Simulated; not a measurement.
# From PBEsol to G0W0: MoSi2N4/MoSi2N4 (MoSi2N4 type multilayer), part 3 of 3

Wanted: the gap of MoSi2N4/MoSi2N4 (MoSi2N4 type multilayer) with a many-body correction, and the time that it takes.

PBEsol, then G0W0 on it, plane waves, PAW. Known limits of the many-body steps: finite bands, screening cutoff and k mesh; no spin-orbit coupling in G0W0; screening cutoff under 40 eV in some runs.

So far. Step 3 (Bands along the symmetry lines): Over mesh and path the gap is 1.677 eV, from k = Γ to k = (0.333, 0.333, 0.000). The least direct gap found is 2.143 eV, at k = (0.333, 0.333, 0.000). The program's warnings for this run: xc potential rough in thin density. Step 4 (G0W0 on the 6×6×1 mesh): Over 6 of 7 irreducible mesh points the G0W0 gap is 2.472 eV, from k = Γ to k = (0.333, 0.333, 0.000). The PBEsol gap of this run on the mesh is 1.677 eV.

## 5. Spin-orbit coupling in PBEsol

This run has two-component orbitals with spin-orbit coupling.

This step: DFT, PBEsol with spin-orbit coupling, plane waves, PAW.

Input file input.yaml:

```yaml
crystal:
  lattice:
    - [2.8791578007, 0.0, 0.0]
    - [-1.4395789003, 2.4934237969, 0.0]
    - [0.0, 0.0, 56.4]
  atoms:
    - { symbol: Mo, position: [0.0, 0.0, 0.41474025] }
    - { symbol: "N", position: [0.3333333333, 0.6666666667, 0.4365931305] }
    - { symbol: "N", position: [0.3333333333, 0.6666666667, 0.3928692636] }
    - { symbol: Si, position: [0.3333333333, 0.6666666667, 0.4673304394] }
    - { symbol: Si, position: [0.3333333333, 0.6666666667, 0.3621036953] }
    - { symbol: "N", position: [0.6666666667, 0.3333333333, 0.4762082946] }
    - { symbol: "N", position: [0.6666666667, 0.3333333333, 0.3530384025] }
    - { symbol: Mo, position: [0.0, 0.0, 0.58525975] }
    - { symbol: "N", position: [0.6666666667, 0.3333333333, 0.6071307364] }
    - { symbol: "N", position: [0.6666666667, 0.3333333333, 0.5634068695] }
    - { symbol: Si, position: [0.6666666667, 0.3333333333, 0.6378963047] }
    - { symbol: Si, position: [0.6666666667, 0.3333333333, 0.5326695606] }
    - { symbol: "N", position: [0.3333333333, 0.6666666667, 0.6469615975] }
    - { symbol: "N", position: [0.3333333333, 0.6666666667, 0.5237917054] }
  periodic: [true, true, false]
kpoints:
  mp_grid: { grid: [9, 9, 1] }
  band_path:
    path: [[0.0, 0.0, 0.0], [0.5, 0.0, 0.0], [0.3333333333, 0.3333333333, 0.0]]
    npoints: 1
hamiltonian:
  xc: pbesol
scf:
  occupations: { method: fixed }
  n_extra_bands: 16
magnetization:
  noncollinear: true
  spin_orbit: true
output:
  eigenvalues: true
  forces: true
  stress: true
  write_density: true
  write_potential: true
  elf: true
  volumetric_format: npy
```

Run with:

```bash
> dft run input.yaml --threads 4 --pin off --max-ram 17510MiB --backend cpu --events-out ev --progress --plain --runs-dir out
```

Numbers of over 12 decimals in the logs are rounded to 6 here.

The log of the run:

```text
[...]
non-collinear run that drives no moment, with spin-orbit: no starting moment large enough to seed its density (crystal.atoms[].spin), no starting occupations that ask for one, no magnetisation constraint and no magnetic field, so the semilocal B_xc is pinned to zero
Crystal: 14 atoms, lattice volume = 404.893 Å³
Basis set: ecut = 420 eV, 7917 PW (Γ), exchange–correlation on 40×40×768 points (8 copies of the dense FFT grid, shifted against one another)
Bands: 100, of which v1, the nominal top of the filled ones, is band 84 counted from 1 (83 counted from 0)
Symmetry: 12 space group operations + 12 with time reversal
[...]
k-points: 12 of 81
Projection manifold: j_resolved (fully-relativistic pseudo-atomic orbitals)
[...]
SCF iter   1: F=—  HF=-15344.333863 eV  |F-HF|=—  |Δ(HF+E_count)|=         —  Δρ=1.19e-1  dr2=6.72e1  dr2_m=0.00e0 (ungated)  ethr=3.10e-3  |M|=0.00e0 ∫|m|=0.00e0 μB  |m|>n=0.0e0 m-floor=0.0e0 τ_xc=0.0e0  β_m=0.30  ⟨swp⟩=8.0  Hψ=4314  notcnv=0  defer=136
[...]
spin=Noncollinear: Resta preconditioning applied to the charge; magnetization (m_x, m_y, m_z) channels mix plain (no charge-response kernel on spin).
SCF iter   2: F=—  HF=-15327.877912 eV  |F-HF|=—  |Δ(HF+E_count)|=    1.65e1  Δρ=4.06e-2  dr2=6.38e0  dr2_m=0.00e0 (ungated)  ethr=3.10e-3  |M|=0.00e0 ∫|m|=0.00e0 μB  |m|>n=0.0e0 m-floor=0.0e0 τ_xc=0.0e0  β_m=0.35  ⟨swp⟩=6.4  Hψ=2135  notcnv=0  defer=126
[...]
Free energy (F): -15326.069601 eV
[...]
Internal energy: -15326.069601 eV  (E = F + TS)
E sigma→0 (E₀):  -15326.069601 eV
Fermi energy:    -5.322427 eV
[...]
--- Forces (eV/Å), atoms counted from 1 ---
  atom   1  Mo    -0.00000000     0.00000000    -0.03273754
  atom   2  N     -0.00000000     0.00000000     0.00693266
  atom   3  N     -0.00000000     0.00000000    -0.02260881
  atom   4  Si    -0.00000000     0.00000000     0.00185397
  atom   5  Si    -0.00000000     0.00000000    -0.08956070
  atom   6  N      0.00000000    -0.00000000     0.00461231
  atom   7  N      0.00000000     0.00000000    -0.03788071
  atom   8  Mo     0.00000000    -0.00000000     0.03273754
  atom   9  N      0.00000000    -0.00000000     0.02260881
  atom  10  N      0.00000000    -0.00000000    -0.00693266
  atom  11  Si     0.00000000     0.00000000     0.08956070
  atom  12  Si     0.00000000    -0.00000000    -0.00185397
  atom  13  N     -0.00000000     0.00000000     0.03788071
  atom  14  N     -0.00000000     0.00000000    -0.00461231
  max |Σ_I F_I| component: 5.55e-17 eV/Å
--- 2D stress c σ (N/m, compression-positive) ---
        7.350680       0.000000       0.000000
        0.000000       7.350680       0.000000
        0.000000       0.000000       0.000000
  P = ½ c Tr σ = 7.3507 N/m
--- Band table (eV; the first three rows and the last of 12) ---
  k-point 0: bands = [... 80 lower, -5.4448, -5.4448, -5.3224, -5.3224, -2.6064, -2.6064, -2.6053, -2.6053, ... 12 higher]
  k-point 1: bands = [... 80 lower, -5.6955, -5.6955, -5.6432, -5.6432, -2.7684, -2.7684, -2.6970, -2.6970, ... 12 higher]
  k-point 2: bands = [... 80 lower, -6.4367, -6.4367, -6.4156, -6.4156, -2.7178, -2.7178, -2.6799, -2.6799, ... 12 higher]
  k-point 11: bands = [... 80 lower, -5.8517, -5.8517, -5.7230, -5.7230, -3.6474, -3.6474, -3.6447, -3.6447, ... 12 higher]
[key lines of the parts left out:]
SCF converged after 12 iterations
Magnetization: |M| = 0.0000 μB,  M = (+0.0000, +0.0000, +0.0000) μB
```

It took 96 s on 4 threads of Arm Neoverse V1, shared host; peak memory 2.8 GiB; 6.2 min of CPU time.

Numbers from this step:

```
gap                             : 1.675 eV
valence top at                  : Γ
conduction bottom at            : K
least direct gap                : 2.076 eV
cell height                     : 56.40 Å
thickness between outer atoms   : 16.58 Å
ionisation potential (top face) : 5.322 eV
electron affinity (top face)    : 3.647 eV
```

Over mesh and listed points the gap is 1.675 eV, from k = Γ to k = (0.333, 0.333, 0.000). The least direct gap found is 2.076 eV, at k = (0.333, 0.333, 0.000). PBEsol+SOC against PBEsol: 1.675 − 1.677 = −0.002 eV, with the same mesh, set of files (read in its fully relativistic form for the spin-orbit run) and cutoff, and both edges at the same k points. The spin-orbit run sees mesh and listed points alone, so its gap is an upper bound: the coupling can move an edge off these points, and the change over the zone, its sign included where it is small, is not known. The program's warnings for this run: xc potential rough in thin density.

## 6. The runs together

Each gap is the least one over the points named; times are wall times on shared hosts, not benchmarks. A G0W0 time includes the run's own self-consistent start. Runs with listed points see these and the mesh alone, so an edge that moves elsewhere is missed. Rows marked * are further runs, not shown as steps, whose inputs differ from the G0W0 step on the same start in the columns given; solver thresholds can differ too. Rows marked ? have an edge level that the program doubts.

| level | mesh | files, cutoff | bands summed, screening | points | gap (eV) | valence top | conduction bottom | least direct gap (eV) | time |
| --- | --- | --- | --- | --- | --- | --- | --- | --- | --- |
| PBEsol | 9×9×1 | soft_2 PAW, 420 eV | - | mesh and path | 1.677 | Γ | (0.333, 0.333, 0.000) | 2.143 | 15 s |
| PBEsol+SOC | 9×9×1 | soft_2 PAW, 420 eV | - | mesh and listed points | 1.675 | Γ | (0.333, 0.333, 0.000) | 2.076 | 96 s |
| G0W0@PBEsol*? | 6×6×1 | soft_2 PAW, 420 eV | 156, 25 eV | 6 of 7 irreducible mesh points | 2.498 | Γ | (0.333, 0.333, 0.000) | 2.858 | 75 s |
| G0W0@PBEsol | 6×6×1 | soft_2 PAW, 420 eV | 319, 45 eV | 6 of 7 irreducible mesh points | 2.472 | Γ | (0.333, 0.333, 0.000) | 2.876 | 2.7 min |

## 7. What came out

| Property | Result |
| --- | --- |
| PBEsol gap over mesh and path | 1.677 eV, from k = Γ to k = (0.333, 0.333, 0.000) |
| G0W0@PBEsol gap over 6 of 7 irreducible mesh points | 2.472 eV, from k = Γ to k = (0.333, 0.333, 0.000) |
| PBEsol+SOC gap over mesh and listed points | 1.675 eV |
| GW settings | 6×6×1 mesh, 277 empty bands, screening to 45 eV |
| known limits | finite bands, screening cutoff and k mesh; no spin-orbit coupling in G0W0; screening cutoff under 40 eV in some runs |

What this shows: Over 6 of 7 irreducible mesh points the G0W0 gap is 2.472 eV, from k = Γ to k = (0.333, 0.333, 0.000). The PBEsol gap of this run on the mesh is 1.677 eV. The two states that bound the G0W0 gap lie that far apart at the start, so the correction of the gap is 2.472 − 1.677 = +0.795 eV. The valence state moves by −4.838 − (−5.325) = +0.487 eV and the conduction state by −2.366 − (−3.648) = +1.282 eV, on the run's own scale; how far single levels stand from their limit in bands is not shown. Both edges that PBEsol shows over mesh and path lie at k points where levels were corrected. Levels at other points were not corrected, so a lower G0W0 gap elsewhere in the zone is not ruled out. From 156 bands and 25 eV to 319 bands and 45 eV the gap moves by 2.472 − 2.498 = −0.026 eV; bands and screening cutoff rise together, so their parts are not told apart. Two runs can't test a law of convergence, so the limit is not known. PBEsol+SOC against PBEsol: 1.675 − 1.677 = −0.002 eV, with the same mesh, set of files (read in its fully relativistic form for the spin-orbit run) and cutoff, and both edges at the same k points. The spin-orbit run sees mesh and listed points alone, so its gap is an upper bound: the coupling can move an edge off these points, and the change over the zone, its sign included where it is small, is not known. What spin-orbit coupling does to the G0W0 levels was not computed, so no sum with the G0W0 gap is formed. The G0W0 runs are scalar-relativistic. No pair of G0W0 runs that differ in the mesh alone is shown (6×6×1 is a supercell whose nearest images lie 17 Å apart), so the error from the mesh is not known here. G0W0 is shown with one set of atomic data (soft_2 PAW), so the error from the files is not known here. A screening cutoff under 40 eV is crude: G0W0@PBEsol with 156 bands at 25 eV.

[Paths, hosts, dates, memory and timing lines, banners, echoed tables and standing remarks are left out of the program output.]

[Logs are printed without paths, hosts, clocks, repeated set-up lines and the standing remarks that a program may print on its own settings, such as how far it seeks lower states.]

[Runs of the session that timed out or met a known fault of the program may be left out.]

[Cells called generated may have been cut or substituted from an entry of the Crystallography Open Database or the Materials Project.]

[Hosts, paths, dates, database ids (printed as entryN), source tags and the programs' standing remarks are cut or masked in the printed files.]
